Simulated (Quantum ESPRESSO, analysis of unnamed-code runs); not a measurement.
# V_Si (Si site 2) in SiC (P6_3mc): configuration coordinates (0/−1) (Quantum ESPRESSO)

How strongly does a change of charge (0/−1) at V_Si (Si site 2) couple to the lattice of SiC (P6_3mc)? Model: a cell of 96 host atoms with 1 Si taken out.

Program: Quantum ESPRESSO 7.5. Level of theory: Quantum ESPRESSO plane-wave DFT, PBE, GBRV 1.5 PBE potentials; two charge states of a defect supercell and the line between their minima. Results are calculated unless marked as measured.

**1. Set-up**

The cell holds 95 atoms: 47 Si and 48 C. Cell: a = 10.714 Å, b = 10.714 Å, c = 10.126 Å, α = 90.0°, β = 90.0°, γ = 120.0°. It derives from SiC. Nearest the centre at fractional (0.667, 0.500, 0.750): C94 at 1.89 Å, C87 at 1.89 Å, C65 at 1.91 Å, C89 at 1.91 Å, Si79 at 3.06 Å, Si83 at 3.07 Å, Si57 at 3.09 Å, Si50 at 3.09 Å.

The host's cell was relaxed beforehand at this level; the supercell's shortest repeat is 10.1 Å, and it is sampled at the zone centre.

**2. Relaxation at charge 0**

Each charge is relaxed from slightly displaced atoms, without symmetry and at a held total moment; a net charge is offset by a uniform background.

pw.in reads:

```
&CONTROL
  calculation = 'relax'
  prefix = 'pwscf'
  outdir = './tmp'
  pseudo_dir = './pseudo'
  tprnfor = .true.
  disk_io = 'low'
  nstep = 90
  forc_conv_thr = 0.00047
  etot_conv_thr = 0.0001
/
&SYSTEM
  ibrav = 0
  nat = 95
  ntyp = 2
  ecutwfc = 45
  ecutrho = 360
  nbnd = 199
  occupations = 'smearing'
  smearing = 'fd'
  degauss = 0.00073499
  nspin = 2
  starting_magnetization(1) = 0.125
  starting_magnetization(2) = 0.125
  tot_magnetization = 2
  nosym = .true.
/
&ELECTRONS
  conv_thr = 1d-07
  electron_maxstep = 100
  mixing_beta = 0.3
/
&IONS
  ion_dynamics = 'bfgs'
/
ATOMIC_SPECIES
Si    28.0850 si_pbe_v1.uspp.F.UPF
C     12.0110 c_pbe_v1.2.uspp.F.UPF
CELL_PARAMETERS angstrom
   9.2789680292    5.3572145587    0.0000000000
  -9.2789680292    5.3572145587    0.0000000000
   0.0000000000    0.0000000000   10.1255594707
ATOMIC_POSITIONS angstrom
Si     0.0000184523    0.0044811831    5.0571647986
Si    -1.5598535494    2.6717872175    5.0464021681
Si     1.5473968259    2.6987105080    5.0538937686
[... 5 atom lines left out ...]
Si     0.0023512821    3.5686723993    7.5553720477
[... 2 atom lines left out ...]
Si     1.5343621132    2.6945207587   10.1119195941
[... 4 atom lines left out ...]
C     -1.5561167278    2.7086135275    6.9707302941
C      1.5285053383    2.6797250228    6.9679467422
[... 5 atom lines left out ...]
C     -0.0119196197    3.5811799148    9.4673079601
Si    -4.6464315626    2.6771479754    5.0801320910
[... 5 atom lines left out ...]
Si    -6.1863408249    3.5815020789    7.5880254001
[... 2 atom lines left out ...]
Si    -4.6700139488    2.6740401262   10.1105337002
[... 5 atom lines left out ...]
C     -4.6523533618    2.6931882799    6.9621875871
[... 5 atom lines left out ...]
C     -6.1643530633    3.5704892899    9.4930855127
[... 3 atom lines left out ...]
Si     3.0906780292    5.3717033829    5.0614767353
[... 4 atom lines left out ...]
Si     3.1140984415    3.5496659990    7.5899956156
[... 1 atom line left out ...]
Si     4.6391323716    6.2511552705    7.5818387713
[... 1 atom line left out ...]
Si     3.0763654309    5.3389730173   10.1440655921
[... 5 atom lines left out ...]
C      3.1074860498    5.3551039327    6.9674246561
[... 1 atom line left out ...]
C      1.5396603913    4.4870700692    4.4157370817
[... 2 atom lines left out ...]
C      3.0676592848    3.5837296994    9.4819690706
[... 1 atom line left out ...]
C      4.6078343236    6.2539731281    9.4978600452
Si    -0.0036870461    5.3577925801    5.0483691323
Si    -1.5691970879    8.0333220152    5.0467012360
Si     1.5218424520    8.0434070541    5.0603558870
[... 3 atom lines left out ...]
Si    -1.5161172413    6.2291918071    7.6064419790
Si    -0.0013423037    8.9284804762    7.5713754860
Si    -0.0069029072    5.3683625176   10.1227954387
Si    -1.5452788563    8.0314610878   10.1413511605
Si     1.5461725833    8.0028156029   10.1136515260
[... 3 atom lines left out ...]
C      0.0007199886    5.3564126318    6.9598724024
C     -1.5344135871    8.0441103474    6.9625319689
C      1.5308516465    8.0434884695    6.9490326923
[... 1 atom line left out ...]
C     -0.0001103901    7.1230830705    4.4602655522
C      3.1148954294    7.1359989974    4.4460117950
C     -1.5408145150    6.2108802509    9.5009502271
C      1.5455745255    6.2513319031    9.4810411330
C     -0.0040401899    8.9260170407    9.5150156701
K_POINTS gamma
```

Command:

```bash
> OMP_NUM_THREADS=1 mpirun -n 4 pw.x -in pw.in > pw.out
```

Log:

```text
[shortened: banners, details of potentials and solvers, and blank lines are left out]
     gamma-point specific algorithms are used
     one sub-group per band group will be used
     scalapack distributed-memory algorithm (size of sub-group:  2*  2 procs)
     bravais-lattice index     =            0
     lattice parameter (alat)  =      20.2473  a.u.
     unit-cell volume          =    6793.3555 (a.u.)^3
     number of atoms/cell      =           95
     number of atomic types    =            2
     number of electrons       =       380.00 (up: 191.00, down: 189.00)
     number of Kohn-Sham states=          199
     kinetic-energy cutoff     =      45.0000  Ry
     charge density cutoff     =     360.0000  Ry
     scf convergence threshold =      1.0E-07
     mixing beta               =       0.3000
     number of iterations used =            8  plain     mixing
     energy convergence thresh.=      1.0E-04
     force convergence thresh. =      4.7E-04
     Exchange-correlation= SLA  PW   PBE  PBE
                           (   1   4   3   4   0   0   0)
     nstep                     =           90
     crystal axes: (cart. coord. in units of alat)
               a(1) = (   0.866025   0.500000   0.000000 )
               a(2) = (  -0.866025   0.500000   0.000000 )
               a(3) = (   0.000000   0.000000   0.945040 )
     PseudoPot. # 1 for Si read from file:
     si_pbe_v1.uspp.F.UPF
     Pseudo is Ultrasoft + core correction, Zval =  4.0
[...]
PseudoPot. # 2 for C  read from file:
     c_pbe_v1.2.uspp.F.UPF
     Pseudo is Ultrasoft + core correction, Zval =  4.0
     atomic species   valence    mass     pseudopotential
     Si                4.00    28.08500     Si( 1.00)
     C                 4.00    12.01100     C ( 1.00)
     Starting magnetic structure
     atomic species   magnetization
     Si              0.125
     C               0.125
     No symmetry found
     site n.     atom                  positions (alat units)
         1        Si     tau(   1) = (   0.0000017   0.0004182   0.4719957  )
         2        Si     tau(   2) = (  -0.1455844   0.2493635   0.4709912  )
         3        Si     tau(   3) = (   0.1444218   0.2518763   0.4716904  )
         4        Si     tau(   4) = (  -0.2895438   0.1673524   0.2366620  )
[...]
number of k points=     1  Fermi-Dirac smearing, width (Ry)=  0.0007
                       cart. coord. in units 2pi/alat
        k(    1) = (   0.0000000   0.0000000   0.0000000), wk =   1.0000000
     Dense  grid:   391780 G-vectors     FFT dimensions: ( 125, 125, 120)
     Smooth grid:   138611 G-vectors     FFT dimensions: (  90,  90,  81)
     Generating pointlists ...
     new r_m :   0.0706 (alat units)  1.4291 (a.u.) for type    1
     new r_m :   0.0706 (alat units)  1.4291 (a.u.) for type    2
     starting charge     379.9665, renormalised to     380.0000
     Self-consistent Calculation
     iteration #  1     ecut=    45.00 Ry     beta= 0.30
     total energy              =   -1001.75811718 Ry
     estimated scf accuracy    <      19.74259718 Ry
     total magnetization       =     2.00 Bohr mag/cell
     absolute magnetization    =     3.64 Bohr mag/cell
     iteration #  2     ecut=    45.00 Ry     beta= 0.30
     total energy              =   -1002.39909523 Ry
     estimated scf accuracy    <       3.14774453 Ry
     total magnetization       =     2.00 Bohr mag/cell
[...]
c_bands:  1 eigenvalues not converged
[...]
[... 131 further cycles ...]
     iteration #  8     ecut=    45.00 Ry     beta= 0.30
     total energy              =   -1003.43620619 Ry
     estimated scf accuracy    <          1.2E-09 Ry
     total magnetization       =     2.00 Bohr mag/cell
     absolute magnetization    =     3.27 Bohr mag/cell
     iteration #  9     ecut=    45.00 Ry     beta= 0.30
     Magnetic moment per site  (integrated on atomic sphere of radius R)
     atom   1 (R=0.071)  charge=  0.8438  magn= -0.0001
     atom   2 (R=0.071)  charge=  0.8446  magn=  0.0004
     atom   3 (R=0.071)  charge=  0.8430  magn=  0.0001
     atom   4 (R=0.071)  charge=  0.8432  magn= -0.0001
[...]
End of self-consistent calculation
 ------ SPIN UP ------------
          k = 0.0000 0.0000 0.0000 ( 17331 PWs)   bands (ev):
    -6.2145  -5.0713  -5.0376  -4.8763  -4.8688  -4.8672  -4.8342  -4.8241
    -4.6221  -3.7821  -3.7715  -3.7676  -3.7362  -3.7271  -3.7254  -3.7133
    -3.7035  -3.6999  -3.6969  -3.6464  -3.2640  -2.8465  -2.8360  -2.8066
    -2.6817  -2.3383  -2.3340  -2.1826  -2.0926  -2.0648  -2.0503  -1.8065
[...]
------ SPIN DOWN ----------
          k = 0.0000 0.0000 0.0000 ( 17331 PWs)   bands (ev):
    -6.1980  -5.0460  -5.0265  -4.8698  -4.8667  -4.8553  -4.8235  -4.7867
    -4.5651  -3.7705  -3.7681  -3.7507  -3.7268  -3.7259  -3.7136  -3.7023
    -3.6991  -3.6824  -3.6422  -3.5538  -3.2178  -2.8317  -2.8111  -2.7610
    -2.6475  -2.3308  -2.3286  -2.1178  -2.0732  -2.0221  -2.0169  -1.7913
[...]
the spin up/dw Fermi energies are     9.7250    9.5723 ev
!    total energy              =   -1003.43620620 Ry
     estimated scf accuracy    <          6.5E-10 Ry
     smearing contrib. (-TS)   =      -0.00000000 Ry
     internal energy E=F+TS    =   -1003.43620620 Ry
     The total energy is F=E-TS. E is the sum of the following terms:
     one-electron contribution =     238.69914194 Ry
     hartree contribution      =     119.28102834 Ry
     xc contribution           =    -384.08617112 Ry
     ewald contribution        =    -977.33020536 Ry
     total magnetization       =     2.00 Bohr mag/cell
     absolute magnetization    =     3.27 Bohr mag/cell
     convergence has been achieved in   9 iterations
     Forces acting on atoms (cartesian axes, Ry/au):
     atom    1 type  1   force =     0.00049448    0.00014184    0.00009095
     atom    2 type  1   force =    -0.00075024    0.00008531    0.00000039
     atom    3 type  1   force =     0.00003194    0.00011603    0.00013289
     atom    4 type  1   force =    -0.00017487   -0.00026047   -0.00039986
[...]
Total force =     0.004128     Total SCF correction =     0.000012
     Energy error            =      4.6E-05 Ry
     Gradient error          =      7.5E-04 Ry/Bohr
     number of scf cycles    =  11
     number of bfgs steps    =  10
     energy             old  =   -1003.4361599907 Ry
     energy             new  =   -1003.4362061951 Ry
     CASE: energy            _new < energy            _old
     new trust radius        =       0.0025142604 bohr
     new conv_thr            =       0.0000000010 Ry
ATOMIC_POSITIONS (angstrom)
Si              -0.0028067435       -0.0006916615        5.0632879955
Si              -1.5440327421        2.6789461371        5.0653196806
Si               1.5448497651        2.6768931462        5.0628280968
Si              -3.0969679360        1.7841131018        2.5301242530
[...]
Generating pointlists ...
     Self-consistent Calculation
     iteration #  1     ecut=    45.00 Ry     beta= 0.30
     total energy              =   -1003.43622648 Ry
     estimated scf accuracy    <       0.00001361 Ry
     total magnetization       =     2.00 Bohr mag/cell
     absolute magnetization    =     3.27 Bohr mag/cell
     iteration #  2     ecut=    45.00 Ry     beta= 0.30
     total energy              =   -1003.43622702 Ry
     estimated scf accuracy    <       0.00000327 Ry
     total magnetization       =     2.00 Bohr mag/cell
[...]
iteration #  7     ecut=    45.00 Ry     beta= 0.30
     total energy              =   -1003.43622756 Ry
     estimated scf accuracy    <          2.5E-09 Ry
     total magnetization       =     2.00 Bohr mag/cell
     absolute magnetization    =     3.27 Bohr mag/cell
     iteration #  8     ecut=    45.00 Ry     beta= 0.30
     Magnetic moment per site  (integrated on atomic sphere of radius R)
     atom   1 (R=0.071)  charge=  0.8436  magn= -0.0001
     atom   2 (R=0.071)  charge=  0.8446  magn=  0.0004
     atom   3 (R=0.071)  charge=  0.8431  magn=  0.0001
     atom   4 (R=0.071)  charge=  0.8433  magn= -0.0001
[...]
End of self-consistent calculation
 ------ SPIN UP ------------
          k = 0.0000 0.0000 0.0000 ( 17331 PWs)   bands (ev):
    -6.2146  -5.0711  -5.0378  -4.8763  -4.8693  -4.8674  -4.8345  -4.8243
    -4.6218  -3.7820  -3.7719  -3.7676  -3.7365  -3.7272  -3.7259  -3.7137
    -3.7035  -3.7002  -3.6973  -3.6462  -3.2637  -2.8465  -2.8359  -2.8069
    -2.6821  -2.3384  -2.3341  -2.1832  -2.0929  -2.0648  -2.0498  -1.8069
[...]
------ SPIN DOWN ----------
          k = 0.0000 0.0000 0.0000 ( 17331 PWs)   bands (ev):
    -6.1981  -5.0459  -5.0267  -4.8698  -4.8672  -4.8555  -4.8237  -4.7869
    -4.5648  -3.7708  -3.7681  -3.7507  -3.7269  -3.7263  -3.7139  -3.7024
    -3.6994  -3.6828  -3.6424  -3.5536  -3.2175  -2.8316  -2.8112  -2.7614
    -2.6479  -2.3309  -2.3287  -2.1183  -2.0733  -2.0220  -2.0167  -1.7911
[...]
the spin up/dw Fermi energies are     9.7252    9.5724 ev
!    total energy              =   -1003.43622756 Ry
     estimated scf accuracy    <          6.2E-10 Ry
     smearing contrib. (-TS)   =      -0.00000000 Ry
     internal energy E=F+TS    =   -1003.43622756 Ry
     The total energy is F=E-TS. E is the sum of the following terms:
     one-electron contribution =     238.66613543 Ry
     hartree contribution      =     119.29736832 Ry
     xc contribution           =    -384.08817472 Ry
     ewald contribution        =    -977.31155660 Ry
     total magnetization       =     2.00 Bohr mag/cell
     absolute magnetization    =     3.27 Bohr mag/cell
     convergence has been achieved in   8 iterations
     Forces acting on atoms (cartesian axes, Ry/au):
     atom    1 type  1   force =     0.00020116    0.00003709    0.00012469
     atom    2 type  1   force =    -0.00038587    0.00004526   -0.00001792
     atom    3 type  1   force =     0.00002431    0.00027155    0.00008822
     atom    4 type  1   force =    -0.00012552   -0.00017663   -0.00030510
[...]
Total force =     0.002773     Total SCF correction =     0.000020
     Energy error            =      2.1E-05 Ry
     Gradient error          =      4.7E-04 Ry/Bohr
     bfgs converged in  12 scf cycles and  11 bfgs steps
     (criteria: energy <  1.0E-04 Ry, force <  4.7E-04 Ry/Bohr)
     End of BFGS Geometry Optimization
     Final energy             =   -1003.4362275593 Ry
Begin final coordinates
ATOMIC_POSITIONS (angstrom)
Si              -0.0028067435       -0.0006916615        5.0632879955
Si              -1.5440327421        2.6789461371        5.0653196806
Si               1.5448497651        2.6768931462        5.0628280968
Si              -3.0969679360        1.7841131018        2.5301242530
[...]
End final coordinates
   JOB DONE.
```

Elapsed: 29 min, on 4 MPI ranks of Arm Neoverse V2, shared host; peak memory 2.8 GiB.

The steps of the relaxation:

```tsv
step	energy less that of the first step (eV)
0	0.0000
1	-0.9993
2	-1.2414
3	-1.3375
4	-1.4106
5	-1.4373
6	-1.4510
7	-1.4570
8	-1.4600
9	-1.4612
10	-1.4619
11	-1.4622
```

The atoms that moved most (Å):

```tsv
atom	dx	dy	dz	length
C94	-0.012	-0.009	0.203	0.203
C65	0.130	-0.099	-0.080	0.182
C89	0.000	0.170	-0.063	0.181
C87	-0.149	-0.084	-0.059	0.181
Si9	0.016	-0.008	0.052	0.055
Si79	-0.032	0.043	0.001	0.054
C84	0.018	0.042	0.012	0.048
Si7	0.025	0.022	0.033	0.047
```

Levels next to the filling edge at the end (bands from 1, the run's own zero):

```tsv
spin	band	energy (eV)	filled by count
up	187	8.829	yes
up	188	8.932	yes
up	189	9.015	yes
up	190	9.285	yes
up	191	9.372	yes
up	192	9.977	no
up	193	11.379	no
up	194	11.440	no
up	195	11.450	no
up	196	11.642	no
down	185	8.537	yes
down	186	8.583	yes
down	187	8.987	yes
down	188	9.047	yes
down	189	9.053	yes
down	190	9.872	no
down	191	10.486	no
down	192	10.563	no
down	193	11.399	no
down	194	11.457	no
```

First to last step the energy falls by 1.462 eV; the largest move, 0.20 Å, is that of C94.

(Continued in part 2 of 2.)

[Logs are printed without paths, hosts, clocks, repeated set-up lines and the standing remarks that a program may print on its own settings, such as how far it seeks lower states.]

[Hosts, paths, dates, database ids (printed as entryN), source tags and the programs' standing remarks are cut or masked in the printed files.]
